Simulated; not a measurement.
Computed results, one entry a study.

1T-SbSI bilayer (AB) in a perpendicular field. The cell holds 6 atoms: 2 I, 2 Sb and 2 S. Its edges and angles: a = 4.022 Å, b = 4.022 Å, c = 28.067 Å, α = 90.0°, β = 90.0°, γ = 120.0°. Regions: layer 1: 1T-SbSI, 3 atoms (1 I, 1 Sb and 1 S); layer 2: 1T-SbSI, 3 atoms (1 I, 1 Sb and 1 S). Vacuum lies along c. The calculation used plane-wave DFT, PBE-D3(BJ), built-in PAW (and 3 further levels or steps), with cutoff 420 eV, 12×12×1 k-mesh, smearing width 0.05 eV, 2 layers, stack 1T-SbSI bilayer (AB) in one of its runs. The gap without field is 1.28 eV. The ionisation energy, upper face is 6.02 eV, the electron affinity, upper face is 4.74 eV and the step between the vacuum levels is 0.730 eV. The equivalent conductor thickness, atoms held is 11.1 Å. The largest split over 2k that stays linear in k at -0.2 V/Å is 1.80 eV Å. It took 11 runs, 9 min in all on 4 threads of Intel Xeon Platinum 8259CL at 2.50GHz (Skylake/Cascade Lake), shared host (the runs of this entry). The induced dipole equals that of a perfect conductor 11.10 Å thick, while the outer atoms lie 10.07 Å apart; an out-of-plane ε follows only once a thickness t is chosen, by 1 − 1/ε = 11.10 Å / t. The two faces differ: the vacuum level above lies 0.73 eV higher than the one below. The program's warnings: xc potential rough in thin density. Semilocal functionals give gaps that are too small, and excitons are not included. The field series itself is without spin-orbit coupling.

[Hosts, paths, dates, database ids (printed as entryN), source tags and the programs' standing remarks are cut or masked in the printed files.]

[Maps of the electrostatic potential energy from the program leave out the sawtooth potential of an applied field or a dipole correction, so their vacuum need not be flat; planar profiles and work functions include it.]
